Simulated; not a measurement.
```cif
data_ba2naclo2
_symmetry_space_group_name_H-M 'I4/mmm'
_symmetry_Int_Tables_number 139
_cell_length_a 3.8309
_cell_length_b 3.8309
_cell_length_c 18.3229
_cell_angle_alpha 90.000
_cell_angle_beta 90.000
_cell_angle_gamma 90.000
_cell_volume 268.90
loop_
_atom_site_label
_atom_site_type_symbol
_atom_site_symmetry_multiplicity
_atom_site_Wyckoff_symbol
_atom_site_fract_x
_atom_site_fract_y
_atom_site_fract_z
_atom_site_occupancy
Ba1 Ba 4 e 0.00000 0.00000 0.67598 1
Cl1 Cl 2 b 0.50000 0.50000 0.00000 1
Na1 Na 2 a 0.00000 0.00000 0.00000 1
O1 O 4 e 0.50000 0.50000 0.68342 1
_calc_subject 'Lattice dynamics of (BaO)2(NaCl)1 [001] superlattice, started as rocksalt type'
_calc_method 'DFT PBEsol, scalar-relativistic, plane waves, PAW'
_calc_program 'unnamed code'
_calc_settings_of_one_run 'cutoff 420 eV, 8×8×8 k-mesh, fixed occupations'
_calc_cost '4 runs, 9.7 min in all on 8 threads of Arm Neoverse V2, shared host (the runs of this entry)'
_calc_notes 'The structure was built from a prototype and need not be the compound’s stable phase. The program’s warnings: symmetry narrowed by fft grid. Spin-orbit coupling is left out, which can matter for the heavy elements here. The starting cell was built on a prototype and not taken from a measurement, so the phase need not exist. With the macroscopic field of the longitudinal modes the top of the zone-centre spectrum lies at 378 cm⁻¹, against 311 cm⁻¹ without it. These are harmonic frequencies at zero temperature: anharmonic shifts, linewidths and thermal expansion are left out.'
_calc_space_group_after_relaxation_within_0p01_a 'I4/mmm'
_calc_volume_per_atom '22.4 Å³'
_calc_gap_on_the_k_mesh '1.94 eV'
_calc_highest_optical_mode_at_the_zone_centre_no_lo_to_term '311 cm⁻¹'
_calc_top_of_the_zone_centre_spectrum_with_the_field '378 cm⁻¹'
_calc_lowest_optical_zone_centre_mode '-94.9 cm⁻¹'
_calc_mean_high_frequency_dielectric_constant '3.61'
_calc_largest_born_charge_third_of_the_trace '2.51 e'
_calc_imaginary_modes_at_gamma_the_only_wavevector_solved 'yes'
```

[Logs are printed without paths, hosts, clocks, repeated set-up lines and the standing remarks that a program may print on its own settings, such as how far it seeks lower states.]

[Hosts, paths, dates, database ids (printed as entryN), source tags and the programs' standing remarks are cut or masked in the printed files.]
